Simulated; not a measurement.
```json
{"subject": "(BaO)1(KF)2 [001] superlattice, started as rocksalt type: phonons and vibrational spectra", "lattice_ang": [[2.6363, 2.6363, 0.0], [-2.6363, 2.6363, 0.0], [2.6363, 0.0, 7.9521]], "atoms": [["Ba", 1.0, 1.0, 0.0], ["F", 0.832, 0.168, 0.3359], ["F", 0.168, 0.832, 0.6641], ["K", 0.331, 0.669, 0.3381], ["K", 0.669, 0.331, 0.6619], ["O", 0.5, 0.5, 0.0]], "method": "DFT LDA, scalar-relativistic, plane waves, PAW", "program": "unnamed code", "settings_of_one_run": "cutoff 420 eV, 8×8×8 k-mesh, fixed occupations", "cost": "3 runs, 3.7 min in all on 8 threads of AMD EPYC 9R45, shared host (the runs of this entry)", "notes": "The structure was built from a prototype and need not be the compound’s stable phase. The program’s warnings: symmetry narrowed by fft grid. Spin-orbit coupling is left out, which can matter for the heavy elements here. The starting cell was built on a prototype and not taken from a measurement, so the phase need not exist. With the macroscopic field of the longitudinal modes the top of the zone-centre spectrum lies at 393 cm⁻¹, against 267 cm⁻¹ without it. These are harmonic frequencies at zero temperature: anharmonic shifts, linewidths and thermal expansion are left out.", "results": {"space_group_after_relaxation_within_0p01_a": "I4/mmm", "volume_per_atom": "18.4 Å³", "gap_on_the_k_mesh": "2.31 eV", "highest_optical_mode_at_the_zone_centre_no_lo_to_term": "267 cm⁻¹", "top_of_the_zone_centre_spectrum_with_the_field": "393 cm⁻¹", "lowest_optical_zone_centre_mode": "73.6 cm⁻¹", "mean_high_frequency_dielectric_constant": "2.80", "mean_static_dielectric_constant": "13.9", "largest_born_charge_third_of_the_trace": "2.61 e", "imaginary_modes_at_gamma_the_only_wavevector_solved": "none"}}
```

```json
{"subject": "(GaAs)1(Si)2 [001] superlattice, started as zinc blende: phonons and vibrational spectra", "lattice_ang": [[2.751, 2.751, -0.0], [-2.7651, 2.7651, -0.0], [2.758, -0.007, 8.2492]], "atoms": [["As", 0.4146, 0.0854, 0.1709], ["Ga", 0.0058, 0.9942, 0.9885], ["Si", 0.3285, 0.6715, 0.343], ["Si", 0.7482, 0.7518, 0.5036], ["Si", 0.667, 0.333, 0.6661], ["Si", 0.086, 0.414, 0.828]], "method": "DFT PBEsol, scalar-relativistic, plane waves, PAW", "program": "unnamed code", "settings_of_one_run": "cutoff 420 eV, 8×8×8 k-mesh, Methfessel-Paxton occupations, smearing width 0.15 eV", "cost": "5 runs, 2 min in all on 8 threads of AMD EPYC 9R45, shared host (the runs of this entry)", "notes": "The structure was built from a prototype and need not be the compound’s stable phase. The program’s warnings: symmetry narrowed by fft grid. With no gap, or one that is small against the smearing, the frequencies hang on the k mesh and the smearing, most of all near Kohn anomalies. The starting cell was built on a prototype and not taken from a measurement, so the phase need not exist. These are harmonic frequencies at zero temperature: anharmonic shifts, linewidths and thermal expansion are left out.", "results": {"space_group_after_relaxation_within_0p01_a": "Imm2", "volume_per_atom": "20.9 Å³", "gap_on_the_k_mesh": "0.0102 eV", "highest_optical_mode_at_the_zone_centre_no_lo_to_term": "494 cm⁻¹", "lowest_optical_zone_centre_mode": "81.0 cm⁻¹", "imaginary_modes_at_gamma_the_only_wavevector_solved": "none"}}
```

[Logs are printed without paths, hosts, clocks, repeated set-up lines and the standing remarks that a program may print on its own settings, such as how far it seeks lower states.]

[Hosts, paths, dates, database ids (printed as entryN), source tags and the programs' standing remarks are cut or masked in the printed files.]
